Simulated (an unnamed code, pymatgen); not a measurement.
# An unknown phase: cell and symmetry from its lines

Radiation: neutrons of λ = 1.622 Å (absorption by B left out). One phase. It contains Cl, B and Li. Its calculated density is 1.31 g/cm³.

Simulated with pymatgen: kinematic powder neutron diffraction, constant wavelength, bound coherent scattering lengths of natural elements, Lorentz factor 1/(sin² θ cos θ), nuclear scattering alone; no thermal factor. In this Laue class inequivalent planes fall at the same angle; a line is named by one strong member, which may differ between radiations. Listed are lines of intensity 0.1 or more between 5° and 80°.

2θ in degrees (relative intensity): 12.603 (16), 25.362 (29), 28.585 (6.3), 29.532 (54), 33.075 (100), 35.526 (0.8), 38.451 (2.9), 44.811 (11), 50.031 (5.3), 51.810 (6.6), 52.087 (10), 52.189 (18), 56.163 (8.4), 56.908 (41), 58.635 (1.8), 59.173 (16), 61.294 (35), 62.856 (0.3), 64.817 (7.2), 66.572 (0.1), 69.143 (15), 69.402 (5.5), 75.118 (35), 75.201 (10), 78.510 (5.3), 78.732 (11)

**Task.** Index the lines, give the cell and say what the absences tell of the space group.

The lines index on hexagonal axes, where 1/d² = 4(h² + hk + k²)/(3a²) + l²/c². Least squares over the listed lines gives 4/(3a²) = 0.090624 and 1/c² = 0.002035 Å⁻².

| 2θ (°) | 1/d² obs | hkl | 1/d² calc |
| --- | --- | --- | --- |
| 12.603 | 0.01832 | 003 | 0.01832 |
| 25.362 | 0.07327 | 006 | 0.07327 |
| 28.585 | 0.09266 | 101 | 0.09266 |
| 29.532 | 0.09876 | 012 | 0.09877 |
| 33.075 | 0.12319 | 104 | 0.12319 |
| 35.526 | 0.14151 | 015 | 0.14151 |
| 38.451 | 0.16486 | 009 | 0.16486 |
| 44.811 | 0.22089 | 018 | 0.22088 |
| 50.031 | 0.27187 | 110 | 0.27187 |
| 51.810 | 0.29019 | 113 | 0.29019 |
| 52.087 | 0.29308 | 0 0 12 | 0.29308 |
| 52.189 | 0.29415 | 1 0 10 | 0.29415 |
| 56.163 | 0.33690 | 0 1 11 | 0.33690 |
| 56.908 | 0.34514 | 116 | 0.34514 |
| 58.635 | 0.36453 | 021 | 0.36453 |
| 59.173 | 0.37064 | 202 | 0.37064 |
| 61.294 | 0.39506 | 024 | 0.39506 |
| 62.856 | 0.41338 | 205 | 0.41338 |

(The table shows the first 18 lines; the rest index alike.) Cell: a = 3.8357 Å, c = 22.1659 Å; volume 282.4 Å³.

All indices obey -h+k+l=3n, so the lattice is rhombohedrally centred (R). The space group sets no further condition on zones or rows. Absences alone leave R3, R-3, R32, R3m and R-3m; intensities must choose among them.

The cell's mass is ρV/1.6605 = 222 u, which 3 × Li4BCl (74.03 u each) matches.

Structure used (Li₄BCl, R-3m (no. 166)):

```
site  atom    x    y       z
  3b    Cl  2/3  1/3     5/6
  3a     B    0    0       0
  6c    Li  2/3  1/3  0.6970
  6c    Li  1/3  2/3  0.7723
```

A made-up structure: cell and coordinates come from a PBE relaxation of a made-up starting structure.

What the underlying runs cost (Li4BCl), all on 4 threads of Arm Neoverse V2, shared host:

| program | run | level | atoms | k-mesh | cutoff | wall time |
| --- | --- | --- | --- | --- | --- | --- |
| pymatgen | neutron powder pattern | – | – | – | – | 1 s |
| unnamed code | cell relaxation | PBE | 6 | 9×9×9 | 420 eV | 17 s |

[Logs are printed without paths, hosts, clocks, repeated set-up lines and the standing remarks that a program may print on its own settings, such as how far it seeks lower states.]

[A formula made up here can match a known compound.]
